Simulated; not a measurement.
# Quasiparticle gap of InSe/InSe/InSe (GaSe type multilayer)

How far does one-shot GW move the PBEsol gap of InSe/InSe/InSe (GaSe type multilayer)?

Method: PBEsol, then G0W0 on it, plane waves, PAW.

### 1. Starting point

The cell holds 12 atoms: 6 In and 6 Se. Cell: a = 4.090 Å, b = 4.090 Å, c = 71.800 Å, α = 90.0°, β = 90.0°, γ = 120.0°. Regions: layer 1 (InSe), 4 atoms (2 In and 2 Se); layer 2 (InSe), 4 atoms (2 In and 2 Se); layer 3 (InSe), 4 atoms (2 In and 2 Se). Vacuum lies along c.

The start is a generated structure, not a measured one. At the settings of the band run the largest force is still 0.06 eV/Å. The default PAW set here is soft_2. Its files were made with PBE. The Coulomb interaction is cut off across the vacuum.

### 2. Relaxation

The structure is relaxed first.

This step: DFT, PBEsol-D3(BJ), plane waves, PAW.

Contents of input.yaml:

```yaml
crystal:
  lattice:
    - [4.09, 0.0, 0.0]
    - [-2.045, 3.5420439015, 0.0]
    - [0.0, 0.0, 71.8]
  atoms:
    - { symbol: In, position: [0.3333333333, 0.6666666667, 0.4018105849] }
    - { symbol: In, position: [0.3333333333, 0.6666666667, 0.362534819] }
    - { symbol: Se, position: [0.6666666667, 0.3333333333, 0.4194986072] }
    - { symbol: Se, position: [0.6666666667, 0.3333333333, 0.3448467967] }
    - { symbol: In, position: [0.6666666667, 0.3333333333, 0.519637883] }
    - { symbol: In, position: [0.6666666667, 0.3333333333, 0.480362117] }
    - { symbol: Se, position: [0.3333333333, 0.6666666667, 0.5373259053] }
    - { symbol: Se, position: [0.3333333333, 0.6666666667, 0.4626740947] }
    - { symbol: In, position: [0.3333333333, 0.6666666667, 0.637465181] }
    - { symbol: In, position: [0.3333333333, 0.6666666667, 0.5981894151] }
    - { symbol: Se, position: [0.6666666667, 0.3333333333, 0.6551532033] }
    - { symbol: Se, position: [0.6666666667, 0.3333333333, 0.5805013928] }
  periodic: [true, true, false]
kpoints:
  mp_grid: { grid: [6, 6, 1] }
hamiltonian:
  xc: pbesol
  dispersion: d3bj
scf:
  occupations: { method: fermi_dirac, width: 0.02 }
relax:
  f_tol: 0.01
  max_steps: 100
  cell: {}
```

Command:

```
$ dft run input.yaml --threads 3 --pin off --max-ram 92160MiB --backend cuda --events-out ev --progress --plain --runs-dir out --devices 1 --max-vram 13GiB
```

Numbers of over 12 decimals in the logs are rounded to 6 here.

The program printed:

```text
GPUs: using 1 of 1 available (devices: 1).
Engine: dft, x86_64-unknown-linux-gnu
Pseudopotentials: kind: paw
Pseudopotential: In, paw, valence charge 13, recommended cutoff 420 eV (normal), In.paw
Pseudopotential: Se, paw, valence charge 16, recommended cutoff 420 eV (normal), Se.paw
Functional definition: PBEsol
  exchange = pbesol_x
  correlation = pbesol_c
device memory: the entry about to start is reckoned to put 6.7 GiB on a device that reports 23.8 GiB free (of which the cap on the GPU budget leaves the run 13.0 GiB)
GPU FFT provider: cuFFT
GPU libraries: cuBLAS 13.8.2, cuFFT 12.4.0, cuSOLVER 12.3.4
Crystal: 12 atoms, lattice volume = 1040.164 Å³
Basis set: ecut = 420 eV, 20219 PW (Γ), exchange–correlation on 60×60×960 points (8 copies of the dense FFT grid, shifted against one another)
Bands: 105, of which v1, the nominal top of the filled ones, is band 87 counted from 1 (86 counted from 0)
Symmetry: 12 space group operations
Space group: P-6m2 (ITA 187), of the structure as read, at distance tolerance 1.0e-4 Å
k-points: 7 of 36 (time reversal used)
Non-local potential: In, projectors of the file, l = 0: 2, l = 1: 2, l = 2: 2, l = 3: 2
Non-local potential: Se, projectors of the file, l = 0: 2, l = 1: 2, l = 2: 3, l = 3: 1
PAW form: soft (Blöchl's): semilocal exchange-correlation on the pseudo side does not see the compensation charge
PAW frozen core: In, regenerated for the run's functional, and the local potential with it (the file was generated under x = pbe(κ = 0.804, μ = 0.219515), c = pbe(β = 0.066725))
PAW frozen core: Se, regenerated for the run's functional, and the local potential with it (the file was generated under x = pbe(κ = 0.804, μ = 0.219515), c = pbe(β = 0.066725))
PAW one-centre angular grid: In, 590 points (default); XC on 64 Gauss nodes
PAW one-centre angular grid: Se, 590 points (default); XC on 64 Gauss nodes
Initial density: superposition of atomic densities (neutral atoms: chi_scale 0, normalization atom), corrected by the library's trained network
Initial wavefunctions: pseudopotential atomic-orbital guess
GPU buffer pool allocated for 432000 grid points (all kernels)
GPU transforms: local potential and band sums: pruned to the plane-wave sphere, on 27×27×480
Functional: x = pbesol(κ = 0.804, μ = 0.123457), c = pbesol(β = 0.046)
SCF iter   1: F=—  HF=-65706.308063 eV  |F-HF|=—  |Δ(HF+E_count)|=         —  Δρ=2.52e-3  dr2=2.04e-1  ethr=1.77e-3  ⟨swp⟩=9.1  Hψ=3465  notcnv=0  defer=18
preconditioner: auto → Resta (q_TF=auto, 2.025 Å⁻¹)  ε∞=1.8  [insulator: Δε(μ)=0.641 eV  Ē_g=13.665 eV  σ=0.020 eV  W_gap=1.00  n_scr=184 (ndim 8)  ℏωp=12.3 eV  f_vac=0.646  D(μ)=0.00/eV (n_scr^D=0)  ε∞_Penn≈1.8  vacuum switching on, ρ_ref=1.4e-2 e/Å³]
SCF iter   2: F=—  HF=-65706.307734 eV  |F-HF|=—  |Δ(HF+E_count)|=   3.29e-4  Δρ=1.63e-3  dr2=3.49e-1  ethr=1.17e-4  ⟨swp⟩=3.7  Hψ=1430  notcnv=0  defer=81
SCF iter   3: F=—  HF=-65706.282694 eV  |F-HF|=—  |Δ(HF+E_count)|=   2.50e-2  Δρ=8.85e-4  dr2=1.09e-1  ethr=1.17e-4  ⟨swp⟩=3.1  Hψ=826  notcnv=0  defer=81
SCF iter   4: F=—  HF=-65706.273116 eV  |F-HF|=—  |Δ(HF+E_count)|=   9.58e-3  Δρ=3.64e-4  dr2=4.20e-3  ethr=6.27e-5  ⟨swp⟩=2.3  Hψ=903  notcnv=0  defer=81
SCF iter   5: F=—  HF=-65706.273383 eV  |F-HF|=—  |Δ(HF+E_count)|=   2.67e-4  Δρ=1.57e-4  dr2=3.64e-4  ethr=2.42e-6  ⟨swp⟩=2.9  Hψ=1092  notcnv=0  defer=81
SCF iter   6: F=—  HF=-65706.273837 eV  |F-HF|=—  |Δ(HF+E_count)|=   4.54e-4  Δρ=4.70e-5  dr2=5.25e-5  ethr=2.09e-7  ⟨swp⟩=3.0  Hψ=1193  notcnv=0  defer=81
SCF iter   7: F=—  HF=-65706.273806 eV  |F-HF|=—  |Δ(HF+E_count)|=   3.08e-5  Δρ=1.57e-5  dr2=8.54e-6  ethr=3.02e-8  ⟨swp⟩=2.9  Hψ=1207  notcnv=0  defer=81
SCF iter   8: F=—  HF=-65706.273807 eV  |F-HF|=—  |Δ(HF+E_count)|=   3.62e-7  Δρ=6.71e-6  dr2=2.11e-6  ethr=4.91e-9  ⟨swp⟩=2.9  Hψ=1148  notcnv=0  defer=81
SCF iter   9: F=—  HF=-65706.273807 eV  |F-HF|=—  |Δ(HF+E_count)|=   7.41e-9  Δρ=2.53e-6  dr2=2.16e-7  ethr=1.22e-9  ⟨swp⟩=2.6  Hψ=935  notcnv=0  defer=81
SCF iter  10: F=-65706.273807 eV  HF=-65706.273807 eV  |F-HF|=9.59e-9  |Δ(HF+E_count)|=   4.06e-8  Δρ=7.24e-7  dr2=1.04e-8  ethr=5.75e-11  ⟨swp⟩=5.9  Hψ=2735  notcnv=0
SCF 1 converged in 10 iterations: F = -65706.273807 eV  dr2 = 1.04e-8
  greatest PAW one-centre occupation: 1.000 electrons in one spin orbital (limit 2), on the Se atom at site 7 (counted from 0), in its partial waves of l = 2
relax step   1: F+E_penalty+E_count = -65706.27380687 eV  Δ(F+E_penalty+E_count) = +0.000e0 eV  max|allowed force component| = 3.099e-1 eV/Å  Δτ_max = 0.0000 Å  P = -8.905 N/m  Ω = 1040.164 Å³  fix = [c, alpha, beta]  reactions: c +0.000 N/m  (10 SCF iters, dr2 threshold 1.00e-7 eV, accepted)
[...]
relax step   2: F+E_penalty+E_count = -65706.48784060 eV  Δ(F+E_penalty+E_count) = -2.140e-1 eV  max|allowed force component| = 3.705e-1 eV/Å  Δτ_max = 0.1903 Å  P = +2.071 N/m  Ω = 967.099 Å³  energy of the carried Pulay correction = +4.402e-3 eV  fix = [c, alpha, beta]  reactions: c +0.000 N/m  (9 SCF iters, dr2 threshold 1.20e-6 eV, accepted)
[...]
relax step   3: F+E_penalty+E_count = -65706.58699319 eV  Δ(F+E_penalty+E_count) = -9.915e-2 eV  max|allowed force component| = 1.872e-1 eV/Å  Δτ_max = 0.1912 Å  P = +0.057 N/m  Ω = 959.081 Å³  energy of the carried Pulay correction = +4.919e-3 eV  fix = [c, alpha, beta]  reactions: c +0.000 N/m  (9 SCF iters, dr2 threshold 1.20e-6 eV, accepted)
[...]
relax step   4: F+E_penalty+E_count = -65706.61171455 eV  Δ(F+E_penalty+E_count) = -2.472e-2 eV  max|allowed force component| = 3.549e-2 eV/Å  Δτ_max = 0.1511 Å  P = -0.084 N/m  Ω = 973.472 Å³  energy of the carried Pulay correction = +3.996e-3 eV  fix = [c, alpha, beta]  reactions: c -0.000 N/m  (9 SCF iters, dr2 threshold 1.20e-6 eV, accepted)
[...]
relax step   5: F+E_penalty+E_count = -65706.61215313 eV  Δ(F+E_penalty+E_count) = -4.386e-4 eV  max|allowed force component| = 7.664e-3 eV/Å  Δτ_max = 0.0312 Å  P = +0.101 N/m  Ω = 971.993 Å³  energy of the carried Pulay correction = +4.090e-3 eV  fix = [c, alpha, beta]  reactions: c +0.000 N/m  (8 SCF iters, dr2 threshold 7.87e-8 eV, accepted)
[...]
relax step   6: F+E_penalty+E_count = -65706.61223086 eV  Δ(F+E_penalty+E_count) = -7.773e-5 eV  max|allowed force component| = 2.025e-3 eV/Å  Δτ_max = 0.0118 Å  P = -0.004 N/m  Ω = 972.446 Å³  energy of the carried Pulay correction = +4.061e-3 eV  fix = [c, alpha, beta]  reactions: c -0.000 N/m  (9 SCF iters, dr2 threshold 2.43e-9 eV, accepted)
[...]
relax step   7: F+E_penalty+E_count = -65706.60826626 eV  Δ(F+E_penalty+E_count) = +3.965e-3 eV  max|allowed force component| = 1.826e-3 eV/Å  Δτ_max = 0.0000 Å  P = -0.010 N/m  Ω = 972.446 Å³  fix = [c, alpha, beta]  reactions: c -0.000 N/m  stress off target by 1.02e-2 N/m on what of the cell is left free  SCF on the basis re-selected at this cell (its energy is not comparable with the rows above)  (8 SCF iters)
basis re-selected at this cell: Δ(F+E_penalty+E_count) = +3.965e-3 eV, ΔP = -0.007 N/m vs the last step (what re-selecting the basis moved, of the pressure what is left beyond the Pulay correction that the steps carried, after the strain that the cell walked since its last selection, with what the two solves' SCF thresholds leave and, on support functions, any second-order correction that the steps lacked; it is no measure of the basis error at this ecutwfc). The dense FFT grid was sized anew with the basis: this SCF ran on 27×27×480 points, the steps before it on 30×30×480, so part of this shift can come from that change (see relax.cell in the input reference). [rest of the remark cut]
SCF converged after 8 iterations
Free energy (F): -65706.608266 eV
Harris-Foulkes:  -65706.608266 eV  (|F-HF|=4.80e-10)
Internal energy: -65706.608266 eV  (E = F + TS)
E sigma→0 (E₀):  -65706.608266 eV
Fermi energy:    -5.037346 eV
--- Per-component energies (eV) ---
  E_band       = -4918.431684
  E_kinetic    = 2174.158286
  E_local      = -2014063.708188  (includes V_loc(G=0)·N_el)
  E_nonlocal   = -1345.549041
  E_hartree    = 1005007.871573
  E_xc         = -1901.047320
  E_vxc        = -1188.063717  (∫ρ·V_xc dr)
  E_paw        = -35712.049608  (= ΣΔE_a)
  E_vpaw       = -511.008074  (= ΣTr[D̂ρ^β])
  E_aug_tail   = -0.003434  (compensation charges beyond the density's cutoff)
  E_ewald      = 980129.529593
  E_disp       = -3.276245  (pairwise vdW)
  E_core_change = 7.466118  (= ΣΔE_core)
  E_smearing   = -0.000000  (= −TS)
  E_closure    = 0.000000  (closes the sum)
  Σ components = -65706.608266   (vs F -65706.608266, Δ=0.00e0)
--- Forces (eV/Å), atoms counted from 1 ---
  atom   1  In     0.00000000    -0.00000000     0.00056873
  atom   2  In     0.00000000    -0.00000000    -0.00176388
  atom   3  Se     0.00000000     0.00000000     0.00030465
  atom   4  Se    -0.00000000     0.00000000     0.00150634
  atom   5  In     0.00000000     0.00000000     0.00031755
  atom   6  In    -0.00000000     0.00000000    -0.00031755
  atom   7  Se     0.00000000    -0.00000000     0.00182648
  atom   8  Se     0.00000000    -0.00000000    -0.00182648
  atom   9  In     0.00000000    -0.00000000     0.00176388
  atom  10  In     0.00000000    -0.00000000    -0.00056873
  atom  11  Se    -0.00000000     0.00000000    -0.00150634
  atom  12  Se     0.00000000     0.00000000    -0.00030465
  max |Σ_I F_I| component: 2.54e-17 eV/Å
--- 2D stress c σ (N/m, compression-positive) ---
       -0.010169       0.000000       0.000000
        0.000000      -0.010169      -0.000000
        0.000000      -0.000000      -0.000000
  P = ½ c Tr σ = -0.0102 N/m
--- Band table (eV; the first three rows and the last of 7) ---
  k-point 0: bands = [... 83 lower, -6.2523, -6.2523, -6.1823, -5.5573, -4.5592, -3.9990, -3.4715, -3.0182, ... 14 higher]
  k-point 1: bands = [... 83 lower, -6.5157, -6.2771, -5.9013, -5.5540, -3.4121, -3.2385, -3.0104, -2.5547, ... 14 higher]
  k-point 2: bands = [... 83 lower, -6.9918, -6.5123, -6.3918, -6.3045, -3.8163, -3.5801, -3.4696, -3.2954, ... 14 higher]
  k-point 6: bands = [... 83 lower, -7.3873, -7.0318, -6.8957, -6.8272, -3.8818, -3.6114, -3.3269, -2.8354, ... 14 higher]
  ° read free of the cell's end (the report's vacuum.weakly_bound_levels)
--- Relaxed structure (6 steps of the walk, 6 accepted, 1 SCFs on fresh bases) ---
  F+E_penalty+E_count = -65706.60826626 eV   max|allowed force component| = 1.826e-3 eV/Å   (the final SCF, on the basis selected at the relaxed cell)
  cell:  # Å, volume = 972.4461 Å³
    - [3.954624, -1.5029723897324777e-17, 0]
    - [-1.977312, 3.424805, 0]
    - [0, 0, 71.8]
  atoms:
    - { symbol: In, position: [0.333333, 0.666667, 0.405570] }
    - { symbol: In, position: [0.333333, 0.666667, 0.367242] }
    - { symbol: Se, position: [0.666667, 0.333333, 0.423584] }
    - { symbol: Se, position: [0.666667, 0.333333, 0.349173] }
    - { symbol: In, position: [0.666667, 0.333333, 0.519148] }
    - { symbol: In, position: [0.666667, 0.333333, 0.480852] }
    - { symbol: Se, position: [0.333333, 0.666667, 0.537146] }
    - { symbol: Se, position: [0.333333, 0.666667, 0.462854] }
    - { symbol: In, position: [0.333333, 0.666667, 0.632758] }
    - { symbol: In, position: [0.333333, 0.666667, 0.594430] }
    - { symbol: Se, position: [0.666667, 0.333333, 0.650827] }
    - { symbol: Se, position: [0.666667, 0.333333, 0.576416] }
```

The job ended after 39 s (1 × NVIDIA H100 80GB HBM3 (shared by 6 runs) with 3 threads of AMD EPYC 7R13 (Zen 3), shared host; peak memory 1.2 GiB; 71 s of CPU time).

Step by step:

| step | energy less that of the first step (eV) | largest force component (eV/Å) | volume (Å³) |
| --- | --- | --- | --- |
| 1 | 0.0000 | 0.3099 | 1040.16 |
| 2 | -0.2140 | 0.3705 | 967.10 |
| 3 | -0.3132 | 0.1872 | 959.08 |
| 4 | -0.3379 | 0.0355 | 973.47 |
| 5 | -0.3383 | 0.0077 | 971.99 |
| 6 | -0.3384 | 0.0020 | 972.45 |
| 7* | -0.3345 | 0.0018 | 972.45 |

Relaxation steps marked * repeat the geometry before them on a plane-wave basis chosen anew for their cell, so energy and pressure can jump there.

The run keeps the 12 symmetry operations that it works with, so distortions that break them were not tested.

| cell as run | before | after | change |
| --- | --- | --- | --- |
| a (Å) | 4.090 | 3.955 | -3.3 % |
| b (Å) | 4.090 | 3.955 | -3.3 % |

The atoms that moved most (Å, along periodic axes as changes of fractional coordinates times the final cell, across vacuum about the mean position):

| atom | dx | dy | dz | length |
| --- | --- | --- | --- | --- |
| In2 | 0.000 | 0.000 | 0.338 | 0.338 |
| In9 | 0.000 | 0.000 | -0.338 | 0.338 |
| Se4 | 0.000 | 0.000 | 0.311 | 0.311 |
| Se11 | 0.000 | 0.000 | -0.311 | 0.311 |
| Se12 | 0.000 | 0.000 | -0.293 | 0.293 |
| Se3 | 0.000 | 0.000 | 0.293 | 0.293 |
| In10 | 0.000 | 0.000 | -0.270 | 0.270 |
| In1 | 0.000 | 0.000 | 0.270 | 0.270 |

The program's warnings for this run: band table not solved further.

(Part 1 of 3 ends here.)

[Paths, hosts, dates, memory and timing lines, banners, echoed tables and standing remarks are left out of the program output.]

[Logs are printed without paths, hosts, clocks, repeated set-up lines and the standing remarks that a program may print on its own settings, such as how far it seeks lower states.]

[Runs of the session that timed out or met a known fault of the program may be left out.]

[Cells called generated may have been cut or substituted from an entry of the Crystallography Open Database or the Materials Project.]

[Hosts, paths, dates, database ids (printed as entryN), source tags and the programs' standing remarks are cut or masked in the printed files.]
